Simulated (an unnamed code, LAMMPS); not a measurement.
# A ladder of settings on aqueous Li+ and HSO4-, 4.9 mol of salt per kg of water at 330 K (163 atoms), part 2 of 2

One fixed geometry of aqueous Li+ and HSO4-, 4.9 mol of salt per kg of water at 330 K (163 atoms) is solved on a ladder of settings. A setting counts as converged where the r.m.s. difference of forces stays under 1 % of the r.m.s. force.

unnamed code; Kohn-Sham DFT, PBE+D4, PAW (set soft_2), plane waves.

The cell: 61 O, 4 S, 94 H and 4 Li. The network of contacts between molecules at the start is that of the classical potential that made the cell. The concentration wasn't checked against solubility and may exceed it. The density was typed from a rule of thumb and may lie off the real one at this temperature. Only the Γ point is sampled in the main run, in a cell whose shortest periodic width is 12 Å.

So far. Step 11 (Functional PBEsol+D4): Forces differ from the reference by 120 meV/Å r.m.s., 16 % of their size; the pressure by -0.70 GPa and the gap by -0.034 eV. Step 12 (A run with a doubtful setting): The fault in the input: tetrahedra on support functions (support_functions.accuracy = "low" and scf.occupations.method = "tetrahedron"). The fix is to go back to the occupations of the reference.

## (14) The reference in detail

With the settings judged, the reference run is read for its physics.

Neighbours are counted within 1.21 Å (H-O), 2.58 Å (O-Li), 2.02 Å (O-S).

Length of the force by element and coordination:

| element | coordination | atoms | mean length of the force (eV/Å) | spread | least | most |
| --- | --- | --- | --- | --- | --- | --- |
| H | all | 94 | 1.03 | 0.354 | 0.409 | 2.58 |
| Li | all | 4 | 0.820 | 0.277 | 0.359 | 1.10 |
| O | all | 61 | 1.09 | 0.864 | 0.189 | 4.19 |
| O | 1 | 6 | 2.21 | 1.20 | 0.555 | 4.19 |
| O | 2 | 45 | 1.03 | 0.773 | 0.189 | 3.32 |
| O | 3 | 10 | 0.677 | 0.258 | 0.390 | 1.34 |
| S | all | 4 | 3.73 | 0.708 | 2.61 | 4.57 |

Löwdin charges by element and coordination (they lack the spilled electrons, 0.039 e an atom on average):

```
element  coordination  atoms  mean charge (e)  spread   least    most
      H           all     94            0.388  0.0133   0.360   0.446
     Li           all      4            0.768  0.0048   0.760   0.773
      O           all     61           -0.709  0.0428  -0.818  -0.615
      O             1      6           -0.730  0.0119  -0.745  -0.713
      O             2     45           -0.700  0.0459  -0.818  -0.615
      O             3     10           -0.735  0.0182  -0.762  -0.701
      S           all      4             2.54  0.0159    2.52    2.56
```

States in the cell by windows of 1 eV, zero at the Fermi level; the larger projections on atomic orbitals stand beside the total:

| from (eV) | to (eV) | total | O p | H s | O s |
| --- | --- | --- | --- | --- | --- |
| -10 | -9 | 4.7 | 2.8 | 0.7 | 0.5 |
| -9 | -8 | 15.7 | 10.2 | 3.3 | 0.9 |
| -8 | -7 | 48.8 | 33.1 | 12.1 | 1.7 |
| -7 | -6 | 45.2 | 31.3 | 10.3 | 1.8 |
| -6 | -5 | 10.4 | 8.1 | 0.9 | 0.9 |
| -5 | -4 | 37.1 | 30.7 | 2.6 | 2.7 |
| -4 | -3 | 54.0 | 46.6 | 2.5 | 3.4 |
| -3 | -2 | 41.3 | 37.9 | 0.9 | 1.8 |
| -2 | -1 | 78.0 | 76.4 | 0.4 | 0.4 |
| -1 | 0 | 22.4 | 22.0 | 0.1 | 0.1 |
| 0 | 1 | 1.0 | 1.0 | 0.0 | 0.0 |
| 1 | 3 | 0.0 | 0.0 | 0.0 | 0.0 |
| 3 | 4 | 1.7 | 0.1 | 0.9 | 0.4 |
| 4 | 5 | 1.2 | 0.1 | 0.7 | 0.2 |

With fixed occupations the program's Fermi level is the highest filled level; weight inside the gap is the broadening of levels at its edges.

Between -26 and -10 eV lie 129 more states.

The levels nearest the highest filled one (over half full), pooled over k-points and spins:

```
level less the highest filled one (eV)  occupation
                                -0.749           2
                                -0.643           2
                                -0.565           2
                                -0.492           2
                                -0.447           2
                                     0           2
                                  3.88           0
                                  5.03           0
                                  5.15           0
                                  5.32           0
                                  5.41           0
                                  5.57           0
```

ELF in the bc plane at fractional x = 0.229, with atoms of O and H and Li within 0.2 Å of it. It is the smooth field of the valence electrons, not physical close to the nuclei.

Values in units of 1e-1, 13 rows by 16 columns, each cell a mean:
```
7.3 2.1 1.6 7.4 7.2 2.3 6.1 8.4 4.3 0.2 0.4 4.1 4.0 0.5 1.4 6.5
6.2 2.0 0.1 1.3 1.6 0.2 2.3 3.7 0.9 0.1 1.3 5.3 7.0 4.0 1.1 6.2
1.1 0.2 0.0 0.0 0.1 0.6 0.6 0.3 0.9 2.1 3.3 6.8 6.5 6.9 0.7 0.7
0.3 0.3 0.7 0.3 1.5 5.8 6.3 5.9 4.1 7.7 5.8 3.7 3.9 1.7 1.5 2.0
3.2 1.1 3.3 3.0 2.2 7.8 7.1 6.2 2.9 7.4 6.3 1.2 0.5 2.7 7.8 7.4
4.8 0.8 2.5 4.7 1.2 4.2 4.9 1.9 0.2 1.2 0.9 0.1 0.2 3.7 7.1 6.6
0.5 0.1 0.2 0.4 0.2 1.5 6.4 4.5 0.4 0.1 0.2 0.0 0.0 1.1 4.4 2.8
1.0 0.1 0.2 0.6 0.2 1.9 5.3 3.5 0.7 4.5 4.8 1.5 0.1 0.0 0.5 1.7
0.8 0.1 0.0 0.1 0.1 0.3 1.6 5.5 2.7 8.2 6.7 7.0 1.9 0.0 0.3 1.2
2.1 0.2 0.0 0.1 1.5 4.3 3.3 3.8 2.2 8.2 7.4 5.0 1.1 0.2 1.9 3.5
6.4 0.9 0.0 0.2 3.8 7.9 8.1 4.6 0.3 1.7 1.3 2.0 1.7 1.2 5.5 8.4
4.0 0.6 0.9 3.3 3.6 5.7 5.1 1.6 0.4 0.1 3.9 7.8 7.1 7.2 3.5 6.2
6.2 1.2 3.2 7.8 6.8 5.3 5.5 6.9 4.1 0.2 2.3 7.3 7.1 3.7 0.5 3.5
```
Columns run along b (11.7 Å), rows up along c (11.7 Å). Atoms in or near the plane, at fractional coordinates: O at (0.76, 0.81), O at (0.93, 0.59), H at (0.00, 0.01), O at (0.63, 0.32), O at (0.37, 0.65), H at (0.45, 0.69), O at (0.74, 0.07), H at (0.83, 0.10), H at (0.74, 0.99), Li at (0.45, 0.31).

Electrostatic potential energy in the bc plane at fractional x = 0.229, with atoms of O and H and Li within 0.2 Å of it. With pseudopotentials it is smooth inside the atoms' cores, unlike the true potential.

Ten even steps from '0' (-37 eV) to '9' (6 eV), each cell a mean:
```
689999952478851269999997358999997
899999999999997899999999899999998
999999999999999999999999889999999
999999999999999999999987213899999
999999999999999999998874001799999
999999999999999999988765336999999
999999999999886589843677789999999
999999999983011168610588889999999
999999989971005789866899998996337
889999878997568999999999999982003
899999888999977899999999999995126
999999999999855899999999999998789
999999999999988999999999999999999
999999999999999999999999999999999
999999999999998889998899999999999
999999999999974358941147899999999
999999999999862137820026899999999
999999999999986568985578999999999
799999999997578899999999999999975
689999999972028999999999999999730
899999999874259999999998667578744
999999998643579999999993001058988
789999962211378899999982004789998
069999810034563379999996138999985
```
Columns run along b (11.7 Å; values clipped at the 3rd and 97th percentile), rows up along c (11.7 Å). Atoms in or near the plane, at fractional coordinates: O at (0.76, 0.81), O at (0.93, 0.59), H at (0.00, 0.01), O at (0.63, 0.32), O at (0.37, 0.65), H at (0.45, 0.69), O at (0.74, 0.07), H at (0.83, 0.10), H at (0.74, 0.99), Li at (0.45, 0.31).

Mean Löwdin charges: H +0.39, Li +0.77, O -0.71, S +2.54 e (they miss 1.3 % of the electrons, so they add up to more than the cell's charge). The largest share in the top eV of filled states is O p (99 % of the projected weight), and in the lowest eV of empty states H s (58 % of the projected weight).

## (15) Distances and neighbours

Bonds and neighbours are counted at the geometry of the runs.

Density 1.29 g/cm³, 9.71 Å³ an atom.

g(r), total and by pair (bins of 0.2 Å):

```
r (Å)  total   H-H   H-O  H-Li   H-S   O-O  O-Li
 0.90   2.75  0.00  6.35  0.00  0.00  0.00  0.00
 1.10   1.76  0.00  4.08  0.00  0.00  0.00  0.00
 1.30   0.00  0.00  0.00  0.00  0.00  0.00  0.00
 1.50   0.47  0.00  0.32  0.00  0.00  0.00  0.00
 1.70   1.40  2.52  1.26  0.00  0.00  0.00  0.00
 1.90   0.67  0.57  0.76  0.00  0.88  0.00  7.12
 2.10   0.52  0.86  0.35  0.00  0.74  0.00  3.58
 2.30   0.61  1.23  0.18  0.32  0.00  0.80  0.00
 2.50   0.75  1.09  0.36  1.82  0.52  1.15  0.00
 2.70   0.93  0.96  0.59  2.10  1.39  1.87  0.00
 2.90   0.99  0.66  1.13  1.42  1.82  1.29  0.31
 3.10   1.06  0.90  1.31  0.35  0.53  1.09  0.00
 3.30   1.03  0.77  1.28  0.62  0.15  1.15  1.18
 3.50   1.11  0.99  1.31  0.93  0.41  0.99  0.84
 3.70   1.03  1.11  0.95  0.74  1.20  0.89  1.68
 3.90   1.09  1.17  1.05  0.97  1.09  0.93  1.37
 4.10   1.16  1.36  0.94  1.19  1.98  1.07  1.69
 4.30   0.96  0.95  0.94  1.63  1.35  0.88  0.84
 4.50   0.94  0.88  0.99  0.66  1.23  0.90  1.67
 4.70   0.99  0.86  1.07  1.23  1.45  0.87  1.05
 4.90   1.06  1.19  1.00  1.05  0.63  1.09  0.75
 5.10   1.00  1.00  1.01  0.84  0.83  1.10  0.49
 5.30   0.97  0.97  0.90  0.89  1.44  1.11  1.01
 5.50   0.98  0.92  1.04  1.21  0.60  1.01  0.69
 5.70   1.04  0.96  1.09  1.04  0.98  1.13  0.79
```

Bonds by pair of elements; cutoffs follow the first minimum of g(r), held within bounds set by covalent radii, and pairs that aren't listed don't count as bonded:

| pair A-B | cutoff (Å) | bonds | mean length (Å) | spread (Å) | shortest (Å) | B about A | A about B |
| --- | --- | --- | --- | --- | --- | --- | --- |
| H-O | 1.21 | 94 | 0.999 | 0.007 | 0.947 | 1 | 1.54 |
| O-Li | 2.58 | 16 | 1.98 | 0.096 | 1.88 | 0.262 | 4 |
| O-S | 2.02 | 16 | 1.47 | 0.056 | 1.41 | 0.262 | 4 |

How many atoms have how many bonded neighbours:

```
element  mean   1   2   3  4
      H     1  94   0   0  0
     Li     4   0   0   0  4
      O  2.07   6  45  10  0
      S     4   0   0   0  4
```

Bond angles, per cent of each kind in bins of 5°:

```csv
angle (°),H-O-H,O-S-O,O-Li-O,H-O-Li
85–90,0.0,0.0,4.2,0.0
90–95,0.0,0.0,4.2,0.0
95–100,0.0,4.2,16.7,5.0
100–105,0.0,37.5,25.0,5.0
105–110,100.0,12.5,8.3,5.0
110–115,0.0,20.8,16.7,15.0
115–120,0.0,25.0,4.2,25.0
120–125,0.0,0.0,8.3,5.0
125–130,0.0,0.0,4.2,15.0
130–135,0.0,0.0,4.2,0.0
135–140,0.0,0.0,0.0,20.0
140–145,0.0,0.0,4.2,0.0
145–150,0.0,0.0,0.0,5.0
```

Bond angles (no mean is given where the spread exceeds 20°):

| angle | count | mean (°) | spread (°) |
| --- | --- | --- | --- |
| H-O-H | 45 | 110 | 0 |
| O-S-O | 24 | 109 | 6 |
| O-Li-O | 24 | 109 | 12.8 |
| H-O-Li | 20 | 122 | 12.8 |
| Li-O-S | 6 | 144 | 19.4 |

Hydrogen bonds between water molecules (O–O under 3.5 Å, H–O···O angle under 30°):

| hydrogen bonds to other water | molecules |
| --- | --- |
| 0 | 3 |
| 1 | 5 |
| 2 | 13 |
| 3 | 17 |
| 4 | 7 |

First shells of the ions:

| ion | count | shell | mean number |
| --- | --- | --- | --- |
| Li | 4 | water O within 2.7 A | 2.5 |

Bond length by coordination (bonds to H left out):

| element | coordination | atoms | mean bond length (Å) |
| --- | --- | --- | --- |
| O | 1 | 6 | 1.44 |
| O | 2 | 10 | 1.64 |
| O | 3 | 10 | 2.02 |

By these cutoffs all H atoms have 1, all Li atoms have 4, 74 % of O atoms have 2 and all S atoms have 4 bonded neighbours. The 45 water molecules hold 2.44 hydrogen bonds each to other water on average, with a mean O–O distance of 2.81 Å. Ion shells in this frame: Li 2.5 (water O within 2.7 Å).

A closer look about S20, which bears the longest force: 15 atoms, nearest first, numbered in the order of the input, with positions taken from that point.

| atom | x | y | z | distance (Å) | bonds | Löwdin charge (e) | Fx | Fy | Fz (eV/Å) |
| --- | --- | --- | --- | --- | --- | --- | --- | --- | --- |
| S20 | 0.00 | 0.00 | 0.00 | 0.00 | 4 | 2.55 | 1.97 | 4.06 | 0.78 |
| O21 | 0.92 | -0.92 | -0.55 | 1.41 | 2 | -0.79 | 1.69 | -2.34 | -1.03 |
| O22 | -1.35 | -0.34 | -0.28 | 1.42 | 1 | -0.74 | -3.98 | -1.29 | 0.16 |
| O23 | 0.29 | 0.43 | 1.35 | 1.45 | 2 | -0.81 | -0.28 | -0.49 | 1.24 |
| O19 | 0.24 | 1.32 | -0.85 | 1.59 | 2 | -0.70 | 1.59 | -1.43 | -1.76 |
| H24 | -0.19 | 2.06 | -0.44 | 2.12 | 1 | 0.41 | -1.52 | 1.80 | 1.04 |
| H153 | -1.50 | -1.32 | -1.59 | 2.55 | 1 | 0.38 | -0.37 | -0.30 | -0.68 |
| Li163 | 2.41 | -1.35 | 0.52 | 2.81 | 4 | 0.76 | 0.80 | -0.18 | -0.34 |
| H35 | -2.47 | 0.51 | -1.30 | 2.84 | 1 | 0.39 | -0.70 | 0.40 | -0.44 |
| H140 | -2.90 | -0.54 | 0.80 | 3.06 | 1 | 0.39 | -0.76 | 0.40 | 0.55 |
| H89 | 2.60 | 0.40 | -2.08 | 3.36 | 1 | 0.40 | 0.59 | 1.24 | -0.25 |
| Li160 | 0.75 | 1.44 | 2.95 | 3.37 | 4 | 0.77 | -0.23 | 0.23 | -0.15 |
| O151 | -1.55 | -1.86 | -2.43 | 3.43 | 2 | -0.67 | -0.44 | -0.21 | -0.23 |
| O97 | -1.43 | 3.16 | 0.25 | 3.48 | 2 | -0.70 | -0.38 | -0.21 | 0.53 |
| H38 | -0.52 | -3.06 | -1.60 | 3.49 | 1 | 0.38 | 0.22 | -0.76 | 0.16 |

The column of bonds counts only the pairs H-O within 1.21 Å, O-Li within 2.58 Å, O-S within 2.02 Å; other neighbours, such as metal atoms beside each other in a compound, aren't counted, and periodic images can show an atom twice.

## (16) What came out

| Item | Value |
| --- | --- |
| free energy per atom | -248.8105 eV/atom |
| pressure | 0.4325 GPa |
| r.m.s. force component | 0.7706 eV/Å |
| gap (highest filled to lowest empty level) | 3.885 eV |
| wall time of the 9 DFT runs | 5.8 min |

What this shows: Tightening the reference moves its forces by 1.0 % with a cutoff of 600 eV, 0.12 % with the k-mesh 2×2×2 and 0.0014 % with the preset high at the same cutoff, so it isn't converged in the basis. Of the other numerical variants, support functions medium (1.5 %) lies over 1 %. Functional revPBE+D4 (8.3 %) and functional PBE0+D4 (50 %) is in doubt, since the dispersion model switches parameters near this geometry. Among the changes of functional, dispersion, potentials or spin set against this reference that can be judged, functional PBEsol+D4 moves the forces most, by 120 meV/Å r.m.s. (16 %). Left aside here: functional PBE0+D4 (388 meV/Å) and functional revPBE+D4 (64 meV/Å). At 163 atoms the run with support functions medium takes roughly 7.5 times the time of plane waves (whose run also made extra analyses, so the like-for-like ratio is larger), in 13 SCF cycles against 9. In energy the support functions at preset levels lie below plane waves at 420 eV. Their grid holds more waves than that cutoff, so part of the difference is likely the reference's own basis error.

Between filled and empty levels lie 3.88 eV (at Γ alone); a semilocal functional tends to put such gaps too low. In a disordered cell it changes from sample to sample and from frame to frame. By these cutoffs all H atoms have 1, all Li atoms have 4, 74 % of O atoms have 2 and all S atoms have 4 bonded neighbours. The 45 water molecules hold 2.44 hydrogen bonds each to other water on average, with a mean O–O distance of 2.81 Å.

What to keep in mind: The force components of 0.77 eV/Å r.m.s. hold both thermal displacement and the mismatch between the potential that made the cell and DFT, above all in bond lengths inside molecules. The program warns that the dispersion model switches its C6 values near this geometry, which can put artefacts into forces and pressure. The pressure of a single frame lacks the kinetic term.

Wall times in the study that this comes from, which may hold more runs than are used here (Li4H94S4O61, 163 atoms), on shared hosts:

| program | run | level | k-mesh | cutoff | hardware | runs | wall time |
| --- | --- | --- | --- | --- | --- | --- | --- |
| unnamed code | SCF and DOS | PBE+D4 | 1×1×1 | 420 eV | 8 threads of Intel Xeon Platinum 8488C (Sapphire Rapids) | 2 | 10 to 11 s each |
| unnamed code | SCF and DOS | PBE+D4 | 1×1×1 | 600 eV | 8 threads of Intel Xeon Platinum 8488C (Sapphire Rapids) | 1 | 14 s |
| unnamed code | SCF and DOS | PBE+D4, medium-accuracy support functions | 1×1×1 | 464 eV | 8 threads of Intel Xeon Platinum 8488C (Sapphire Rapids) | 1 | 76 s |
| unnamed code | SCF and DOS | PBE0+D4 | 1×1×1 | 420 eV | 8 threads of Intel Xeon Platinum 8488C (Sapphire Rapids) | 1 | 1.9 min |
| unnamed code | SCF and DOS | revPBE+D4 | 1×1×1 | 420 eV | 8 threads of Intel Xeon Platinum 8488C (Sapphire Rapids) | 1 | 9.6 s |
| unnamed code | SCF and DOS | PBE+D4 | 2×2×2 | 420 eV | 8 threads of Intel Xeon Platinum 8488C (Sapphire Rapids) | 1 | 68 s |
| unnamed code | SCF and DOS | PBE+D4 | 1×1×1 | 1240 eV | 8 threads of Intel Xeon Platinum 8488C (Sapphire Rapids) | 1 | 38 s |
| unnamed code | SCF and DOS | PBEsol+D4 | 1×1×1 | 420 eV | 8 threads of Intel Xeon Platinum 8488C (Sapphire Rapids) | 1 | 9.5 s |

[Logs are printed without paths, hosts, clocks, repeated set-up lines and the standing remarks that a program may print on its own settings, such as how far it seeks lower states.]

[Hosts, paths, dates, database ids (printed as entryN), source tags and the programs' standing remarks are cut or masked in the printed files.]
